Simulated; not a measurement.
# Relaxing a frame of liquid Li2CO3 from 1100 K (120 atoms), part 2 of 3

Aim: bring a frame of liquid Li2CO3 from 1100 K (120 atoms) to a nearby minimum of the energy and see what moves.

Kohn-Sham DFT, r2SCAN, PAW (set soft_2), plane waves.

The cell: 20 C, 60 O and 40 Li. The network of bonds at the start is that of the classical potential that made the cell. Sampling is at Γ alone, for a cell whose shortest periodic width is 11 Å.

So far. Step 2 (Single point at the start): The r.m.s. force component of 2.2 eV/Å and the pressure of 4.3 GPa set the starting point.

### 3. Relaxation

The atoms are relaxed in the fixed cell, aiming at the force tolerance of the input.

File input.yaml:

```yaml
crystal:
  lattice:
    - [11.10465, 0.0, 0.0]
    - [0.0, 11.10465, 0.0]
    - [0.0, 0.0, 11.10465]
  atoms:
    [... the 120 atom lines of step 2 ...]
kpoints:
  mp_grid: { grid: [1, 1, 1] }
hamiltonian:
  xc: r2scan
scf:
  occupations: { method: fermi_dirac, width: 0.025 }
output:
  forces: true
relax:
  f_tol: 0.03
  max_steps: 200
```

The run is started by

```bash
> dft run input.yaml --threads 4 --pin off --max-ram 8192MiB --backend cpu --events-out ev --progress --plain --runs-dir out
```

Numbers of over 12 decimals in the logs are rounded to 6 here.

The program printed:

```text
[...]
Crystal: 120 atoms, lattice volume = 1369.350 Å³
Basis set: ecut = 500 eV, 34697 PW (Γ), exchange–correlation on 324×324×324 points (64 copies of the dense FFT grid, shifted against one another)
Bands: 400, of which v1, the nominal top of the filled ones, is band 280 counted from 1 (279 counted from 0)
Symmetry: 1 space group operations
[...]
k-points: 1
[...]
SCF iter   1: F=—  HF=-47400.141854 eV  |F-HF|=—  |Δ(HF+E_count)|=         —  Δρ=9.27e-3  dr2=1.09e0  dr2_τ=1.22e1  ethr=1.77e-3  ⟨swp⟩=6.0  Hψ=1713  notcnv=0  defer=50
[...]
SCF iter   3: F=—  HF=-47402.219515 eV  |F-HF|=—  |Δ(HF+E_count)|=   1.17e-2  Δρ=1.64e-3  dr2=2.95e-2  dr2_τ=2.51e-3  ethr=2.26e-5  ⟨swp⟩=3.0  Hψ=474  notcnv=0  defer=40
automatic band count: iteration 3 solves 325 bands in place of 400: the levels show a gap, and the empty bands left out lie too high to hold charge; the band table lists the bands solved (type scf.n_extra_bands for more)
SCF iter   4: F=—  HF=-47402.215932 eV  |F-HF|=—  |Δ(HF+E_count)|=   3.58e-3  Δρ=4.82e-4  dr2=3.48e-3  dr2_τ=4.71e-4  ethr=5.27e-6  ⟨swp⟩=2.0  Hψ=472  notcnv=0  defer=40
[...]
SCF iter   7: F=-47402.219391 eV  HF=-47402.219399 eV  |F-HF|=8.79e-6  |Δ(HF+E_count)|=   4.91e-5  Δρ=4.10e-5  dr2=1.86e-5  dr2_τ=2.63e-6  ethr=4.02e-9  ⟨swp⟩=4.0  Hψ=1071  notcnv=0
SCF 1 converged in 7 iterations: F = -47402.219391 eV  dr2 = 1.86e-5
[...]
relax step   1: F+E_penalty+E_count = -47402.21939061 eV  Δ(F+E_penalty+E_count) = +0.000e0 eV  max|allowed force component| = 8.787e0 eV/Å  Δτ_max = 0.0000 Å  (7 SCF iters, dr2 threshold 2.25e-5 eV, accepted)
[... from here on, the SCF cycles and remarks between the steps are left out ...]
relax step   2: F+E_penalty+E_count = -47414.80220778 eV  Δ(F+E_penalty+E_count) = -1.258e1 eV  max|allowed force component| = 3.799e0 eV/Å  Δτ_max = 0.1947 Å  (7 SCF iters, dr2 threshold 1.00e-4 eV, accepted)
relax step   3: F+E_penalty+E_count = -47419.20331215 eV  Δ(F+E_penalty+E_count) = -4.401e0 eV  max|allowed force component| = 2.571e0 eV/Å  Δτ_max = 0.2000 Å  (7 SCF iters, dr2 threshold 1.00e-4 eV, accepted)
relax step   4: F+E_penalty+E_count = -47422.21482556 eV  Δ(F+E_penalty+E_count) = -3.012e0 eV  max|allowed force component| = 1.013e0 eV/Å  Δτ_max = 0.1968 Å  (7 SCF iters, dr2 threshold 1.00e-4 eV, accepted)
relax step   5: F+E_penalty+E_count = -47423.49250756 eV  Δ(F+E_penalty+E_count) = -1.278e0 eV  max|allowed force component| = 8.398e-1 eV/Å  Δτ_max = 0.1923 Å  (7 SCF iters, dr2 threshold 1.00e-4 eV, accepted)
relax step   6: F+E_penalty+E_count = -47424.37755635 eV  Δ(F+E_penalty+E_count) = -8.850e-1 eV  max|allowed force component| = 1.031e0 eV/Å  Δτ_max = 0.1923 Å  (7 SCF iters, dr2 threshold 1.00e-4 eV, accepted)
relax step   7: F+E_penalty+E_count = -47425.19300106 eV  Δ(F+E_penalty+E_count) = -8.154e-1 eV  max|allowed force component| = 9.622e-1 eV/Å  Δτ_max = 0.2000 Å  (7 SCF iters, dr2 threshold 1.00e-4 eV, accepted)
relax step   8: F+E_penalty+E_count = -47425.96952125 eV  Δ(F+E_penalty+E_count) = -7.765e-1 eV  max|allowed force component| = 4.646e-1 eV/Å  Δτ_max = 0.1952 Å  (7 SCF iters, dr2 threshold 1.00e-4 eV, accepted)
relax step   9: F+E_penalty+E_count = -47426.58224242 eV  Δ(F+E_penalty+E_count) = -6.127e-1 eV  max|allowed force component| = 5.972e-1 eV/Å  Δτ_max = 0.1946 Å  (7 SCF iters, dr2 threshold 5.03e-5 eV, accepted)
relax step  10: F+E_penalty+E_count = -47427.13964204 eV  Δ(F+E_penalty+E_count) = -5.574e-1 eV  max|allowed force component| = 6.572e-1 eV/Å  Δτ_max = 0.2000 Å  (7 SCF iters, dr2 threshold 8.31e-5 eV, accepted)
relax step  11: F+E_penalty+E_count = -47427.61189574 eV  Δ(F+E_penalty+E_count) = -4.723e-1 eV  max|allowed force component| = 5.748e-1 eV/Å  Δτ_max = 0.1931 Å  (7 SCF iters, dr2 threshold 1.00e-4 eV, accepted)
relax step  12: F+E_penalty+E_count = -47428.05367268 eV  Δ(F+E_penalty+E_count) = -4.418e-1 eV  max|allowed force component| = 4.453e-1 eV/Å  Δτ_max = 0.2000 Å  (7 SCF iters, dr2 threshold 1.00e-4 eV, accepted)
relax step  13: F+E_penalty+E_count = -47428.32621120 eV  Δ(F+E_penalty+E_count) = -2.725e-1 eV  max|allowed force component| = 3.527e-1 eV/Å  Δτ_max = 0.1965 Å  (7 SCF iters, dr2 threshold 1.00e-4 eV, accepted)
relax step  14: F+E_penalty+E_count = -47428.53862147 eV  Δ(F+E_penalty+E_count) = -2.124e-1 eV  max|allowed force component| = 2.735e-1 eV/Å  Δτ_max = 0.2000 Å  (7 SCF iters, dr2 threshold 7.47e-5 eV, accepted)
relax step  15: F+E_penalty+E_count = -47428.69272400 eV  Δ(F+E_penalty+E_count) = -1.541e-1 eV  max|allowed force component| = 8.122e-1 eV/Å  Δτ_max = 0.1952 Å  (7 SCF iters, dr2 threshold 4.50e-5 eV, accepted)
relax step  16: F+E_penalty+E_count = -47428.82418102 eV  Δ(F+E_penalty+E_count) = -1.315e-1 eV  max|allowed force component| = 6.752e-1 eV/Å  Δτ_max = 0.2000 Å  (6 SCF iters, dr2 threshold 1.00e-4 eV, accepted)
[...]
relax step  38: F+E_penalty+E_count = -47429.83163256 eV  Δ(F+E_penalty+E_count) = -1.294e-2 eV  max|allowed force component| = 5.950e-2 eV/Å  Δτ_max = 0.1000 Å  (9 SCF iters, accepted)
[...]
relax step  42: F+E_penalty+E_count = -47429.89175588 eV  Δ(F+E_penalty+E_count) = -1.303e-2 eV  max|allowed force component| = 1.050e-1 eV/Å  Δτ_max = 0.1946 Å  (9 SCF iters, accepted)
relax step  43: F+E_penalty+E_count = -47429.90878793 eV  Δ(F+E_penalty+E_count) = -1.703e-2 eV  max|allowed force component| = 8.375e-2 eV/Å  Δτ_max = 0.2000 Å  (10 SCF iters, accepted)
[...]
relax step  48: F+E_penalty+E_count = -47429.95029183 eV  Δ(F+E_penalty+E_count) = -3.994e-3 eV  max|allowed force component| = 2.012e-1 eV/Å  Δτ_max = 0.2000 Å  (7 SCF iters, dr2 threshold 4.04e-5 eV, accepted)
relax step  49: F+E_penalty+E_count = -47429.96356878 eV  Δ(F+E_penalty+E_count) = -1.328e-2 eV  max|allowed force component| = 1.050e-1 eV/Å  Δτ_max = 0.2000 Å  (7 SCF iters, dr2 threshold 1.77e-5 eV, accepted)
relax step  50: F+E_penalty+E_count = -47429.96445520 eV  Δ(F+E_penalty+E_count) = -8.864e-4 eV  max|allowed force component| = 2.401e-1 eV/Å  Δτ_max = 0.1951 Å  (8 SCF iters, dr2 threshold 3.01e-6 eV, accepted)
relax step  51: F+E_penalty+E_count = -47429.98886240 eV  Δ(F+E_penalty+E_count) = -2.441e-2 eV  max|allowed force component| = 8.209e-2 eV/Å  Δτ_max = 0.2000 Å  (7 SCF iters, dr2 threshold 1.57e-5 eV, accepted)
relax step  52: F+E_penalty+E_count = -47430.00032558 eV  Δ(F+E_penalty+E_count) = -1.146e-2 eV  max|allowed force component| = 2.684e-2 eV/Å  Δτ_max = 0.1648 Å  (9 SCF iters, accepted)
relax step  53: F+E_penalty+E_count = -47429.98537592 eV  Δ(F+E_penalty+E_count) = +1.495e-2 eV  max|allowed force component| = 2.196e-1 eV/Å  Δτ_max = 0.1953 Å  (9 SCF iters, rejected (line search))
relax step  54: F+E_penalty+E_count = -47430.00138382 eV  Δ(F+E_penalty+E_count) = -1.058e-3 eV  max|allowed force component| = 8.024e-2 eV/Å  Δτ_max = 0.0504 Å  (9 SCF iters, accepted)
relax step  55: F+E_penalty+E_count = -47430.00657068 eV  Δ(F+E_penalty+E_count) = -5.187e-3 eV  max|allowed force component| = 1.081e-2 eV/Å  Δτ_max = 0.0723 Å  (8 SCF iters, accepted)
relax step  56: F+E_penalty+E_count = -47430.00707370 eV  Δ(F+E_penalty+E_count) = -5.030e-4 eV  max|allowed force component| = 4.131e-2 eV/Å  Δτ_max = 0.0378 Å  (8 SCF iters, accepted)
relax step  57: F+E_penalty+E_count = -47430.00746973 eV  Δ(F+E_penalty+E_count) = -3.960e-4 eV  max|allowed force component| = 4.426e-2 eV/Å  Δτ_max = 0.0220 Å  (7 SCF iters, accepted)
relax step  58: F+E_penalty+E_count = -47430.00805579 eV  Δ(F+E_penalty+E_count) = -5.861e-4 eV  max|allowed force component| = 2.992e-2 eV/Å  Δτ_max = 0.0164 Å  (5 SCF iters, dr2 threshold 1.96e-6 eV, accepted)
relax step  59: F+E_penalty+E_count = -47430.00805628 eV  Δ(F+E_penalty+E_count) = -4.887e-7 eV  max|allowed force component| = 3.027e-2 eV/Å  Δτ_max = 0.0000 Å  (4 SCF iters, accepted)
relax step  60: F+E_penalty+E_count = -47430.01542392 eV  Δ(F+E_penalty+E_count) = -7.368e-3 eV  max|allowed force component| = 9.845e-2 eV/Å  Δτ_max = 0.2000 Å  (9 SCF iters, accepted)
relax step  61: F+E_penalty+E_count = -47430.02085549 eV  Δ(F+E_penalty+E_count) = -5.432e-3 eV  max|allowed force component| = 2.555e-1 eV/Å  Δτ_max = 0.0676 Å  (6 SCF iters, dr2 threshold 9.69e-6 eV, accepted)
relax step  62: F+E_penalty+E_count = -47430.02574127 eV  Δ(F+E_penalty+E_count) = -4.886e-3 eV  max|allowed force component| = 5.460e-1 eV/Å  Δτ_max = 0.1036 Å  (6 SCF iters, dr2 threshold 6.53e-5 eV, accepted)
relax step  63: F+E_penalty+E_count = -47430.05387230 eV  Δ(F+E_penalty+E_count) = -2.813e-2 eV  max|allowed force component| = 8.087e-2 eV/Å  Δτ_max = 0.2000 Å  (6 SCF iters, dr2 threshold 1.00e-4 eV, accepted)
relax step  64: F+E_penalty+E_count = -47430.06340320 eV  Δ(F+E_penalty+E_count) = -9.531e-3 eV  max|allowed force component| = 4.197e-2 eV/Å  Δτ_max = 0.1511 Å  (9 SCF iters, accepted)
relax step  65: F+E_penalty+E_count = -47430.06488541 eV  Δ(F+E_penalty+E_count) = -1.482e-3 eV  max|allowed force component| = 1.463e-2 eV/Å  Δτ_max = 0.0246 Å  (8 SCF iters, accepted)
[...]
SCF iter   2: F=-47430.064885 eV  HF=-47430.064885 eV  |F-HF|=3.88e-9  |Δ(HF+E_count)|=   5.53e-9  Δρ=5.15e-7  dr2=3.33e-9  dr2_τ=2.60e-10  ethr=1.93e-12  ⟨swp⟩=3.0  Hψ=859  notcnv=0
SCF 66 converged in 2 iterations: F = -47430.064885 eV  dr2 = 3.33e-9
SCF converged after 2 iterations
Free energy (F): -47430.064885 eV
[...]
Internal energy: -47430.064885 eV  (E = F + TS)
E sigma→0 (E₀):  -47430.064885 eV
Fermi energy:    3.701495 eV
[...]
--- Forces (eV/Å), atoms counted from 1 ---
  atom   1  C     -0.00376714     0.00159851     0.00279240
  atom   2  O     -0.00000405    -0.00335051     0.00022346
  atom   3  O      0.00199295    -0.00161488     0.00047224
  atom   4  O     -0.00053141     0.00142590    -0.00094445
  atom   5  C      0.00127762     0.00421292     0.00002431
  atom   6  O     -0.00122907    -0.00130219     0.00089729
  atom   7  O     -0.00225121     0.00120230     0.00062599
  atom   8  O     -0.00357342    -0.00083885    -0.00145221
  atom   9  C     -0.00017873     0.00032942    -0.00172154
  atom  10  O      0.00355762     0.00195440    -0.00281726
  atom  11  O     -0.00057774    -0.00065419     0.00322576
  atom  12  O     -0.00695105     0.00071425     0.00986113
  atom  13  C     -0.00417931    -0.00194669    -0.00422581
  atom  14  O     -0.00081652     0.00067400     0.00177384
[...]
atom 119  Li    -0.00041181    -0.00049126     0.00191647
  atom 120  Li     0.00145909    -0.00322782     0.00087940
  max |Σ_I F_I| component: 3.12e-4 eV/Å
--- Relaxed structure (65 steps of the walk, 63 accepted, 0 SCFs on fresh bases) ---
  F+E_penalty+E_count = -47430.06488541 eV   max|allowed force component| = 1.463e-2 eV/Å
  atoms:
    - { symbol: C, position: [0.488395, 0.818511, 0.391326] }
    - { symbol: O, position: [0.561630, 0.872862, 0.317572] }
    - { symbol: O, position: [0.377696, 0.852925, 0.392420] }
    - { symbol: O, position: [0.526890, 0.732167, 0.456562] }
[...]
- { symbol: Li, position: [0.852240, 0.800134, 0.852817] }
```

It took 17 min on 4 threads of Intel Xeon Platinum 8488C (Sapphire Rapids), shared host; peak memory 3.6 GiB.

Relaxation path (22 of 65):

```tsv
step	energy less that of the first step (eV)	largest force component (eV/Å)
1	0.0000	8.7870
4	-19.9954	1.0134
7	-22.9736	0.9622
10	-24.9203	0.6572
13	-26.1068	0.3527
16	-26.6048	0.6752
19	-26.9337	0.1486
22	-27.1089	0.4660
25	-27.3923	0.1625
28	-27.4968	0.3230
31	-27.5682	0.0459
35	-27.5912	0.0804
38	-27.6122	0.0595
41	-27.6593	0.0953
44	-27.7047	0.1967
47	-27.7269	0.3045
50	-27.7451	0.2401
53	-27.7660	0.2196
56	-27.7877	0.0413
59	-27.7887	0.0303
62	-27.8063	0.5460
65	-27.8455	0.0146
```

Relaxation steps 36, 53 were tried and not accepted.

The atoms that moved most (Å):

```tsv
atom	dx	dy	dz	length
Li107	-0.042	1.588	0.945	1.848
Li92	1.146	-0.550	-1.203	1.750
O16	-0.759	0.520	-1.440	1.709
Li89	-1.045	-0.638	-1.172	1.695
O15	1.034	-0.861	-0.742	1.536
Li116	0.732	1.299	-0.204	1.505
Li105	1.177	0.864	0.039	1.461
O48	0.580	1.103	0.732	1.445
```

The relaxation changed the energy by -232 meV/atom, and atoms moved by 0.80 Å r.m.s., 1.8 Å at most.

### 4. Structure statistics after relaxation

Bonds before and after, by the cutoffs listed below:

```tsv
pair	bonds before	bonds after	mean before (Å)	mean after (Å)	spread before (Å)	spread after (Å)
O-Li	164	160	2.145	2.018	0.181	0.097
O-C	60	60	1.266	1.290	0.046	0.012
```

Density 1.79 g/cm³, 11.41 Å³ an atom.

g(r), total and by pair (bins of 0.2 Å):

```tsv
r (Å)	total	O-O	O-Li	O-C	Li-Li	Li-C	C-C
1.20	2.14	0.00	0.00	12.85	0.00	0.00	0.00
1.40	0.60	0.00	0.00	3.62	0.00	0.00	0.00
1.60	0.00	0.00	0.00	0.00	0.00	0.00	0.00
1.80	0.22	0.00	0.65	0.00	0.00	0.00	0.00
2.00	2.37	0.00	7.10	0.00	0.00	0.00	0.00
2.20	1.31	3.65	1.16	0.00	0.00	0.13	0.00
2.40	0.28	0.00	0.08	0.00	0.00	2.27	0.00
2.60	0.37	0.00	0.16	0.00	0.82	1.99	0.00
2.80	0.78	0.34	0.31	0.17	1.65	3.46	0.00
3.00	1.13	1.30	0.58	0.20	1.65	3.57	0.00
3.20	0.95	1.57	0.74	0.30	1.46	0.76	0.53
3.40	1.17	1.89	0.97	1.09	1.43	0.24	0.46
3.60	1.14	1.26	1.16	1.65	1.06	0.31	0.43
3.80	0.96	0.52	1.42	1.42	0.56	0.38	0.74
4.00	1.18	0.74	1.56	1.58	1.23	0.48	0.69
4.20	1.02	0.58	1.04	1.89	0.77	0.70	1.86
4.40	0.93	0.79	0.82	1.31	0.84	0.67	2.36
4.60	0.96	0.96	0.90	0.84	0.94	1.00	2.45
4.80	1.06	1.28	0.96	0.79	0.97	1.09	2.02
5.00	1.13	1.46	0.97	0.98	1.08	0.98	1.65
5.20	1.00	1.25	0.89	0.81	1.01	1.03	1.32
5.40	1.00	1.16	0.73	1.04	1.28	1.21	0.66
```

Bonds by pair of elements; cutoffs follow the first minimum of g(r), held within bounds set by covalent radii, and pairs that aren't listed don't count as bonded:

```tsv
pair A-B	cutoff (Å)	bonds	mean length (Å)	spread (Å)	shortest (Å)	B about A	A about B
O-Li	2.48	160	2.02	0.097	1.83	2.67	4
O-C	1.73	60	1.29	0.012	1.27	1	3
```

How many atoms have how many bonded neighbours:

```tsv
element	mean	3	4	5
C	3	20	0	0
Li	4	5	30	5
O	3.67	21	38	1
```

Bond angles, per cent of each kind in bins of 5°:

```tsv
angle (°)	O-Li-O	C-O-Li	Li-O-Li	O-C-O
55–60	0.8	0.0	0.0	0.0
60–65	4.5	0.0	0.0	0.0
65–70	3.3	0.0	0.0	0.0
70–75	0.0	0.0	0.7	0.0
75–80	0.0	0.6	5.7	0.0
80–85	1.2	8.8	9.9	0.0
85–90	2.9	13.1	9.9	0.0
90–95	9.8	1.9	10.6	0.0
95–100	11.4	3.1	7.1	0.0
100–105	7.3	6.2	8.5	0.0
105–110	9.4	5.6	9.2	0.0
110–115	13.9	7.5	6.4	0.0
115–120	9.4	9.4	8.5	45.0
120–125	6.9	9.4	6.4	55.0
125–130	5.7	10.6	2.8	0.0
130–135	4.5	9.4	2.1	0.0
135–140	1.6	6.9	3.5	0.0
140–145	1.6	3.1	1.4	0.0
145–150	1.6	0.6	1.4	0.0
150–155	2.0	1.9	4.3	0.0
155–160	1.2	1.2	0.7	0.0
160–165	0.8	0.0	0.0	0.0
165–170	0.0	0.6	0.0	0.0
170–175	0.0	0.0	0.7	0.0
```

Bond angles (no mean is given where the spread exceeds 20°):

```tsv
angle	count	mean (°)	spread (°)
O-Li-O	245	-	-
C-O-Li	160	-	-
Li-O-Li	141	-	-
O-C-O	60	120	1.8
```

Bond length by coordination (bonds to H left out):

```tsv
element	coordination	atoms	mean bond length (Å)
Li	3	5	1.93
Li	4	30	2.02
Li	5	5	2.08
O	3	21	1.74
O	4	38	1.85
O	5	1	1.98
```

Counting bonds as in the table, all C atoms have 3, 75 % of Li atoms have 4 and 63 % of O atoms have 4 bonded neighbours.

[end of part 2 of 3]

[Logs are printed without paths, hosts, clocks, repeated set-up lines and the standing remarks that a program may print on its own settings, such as how far it seeks lower states.]

[Hosts, paths, dates, database ids (printed as entryN), source tags and the programs' standing remarks are cut or masked in the printed files.]
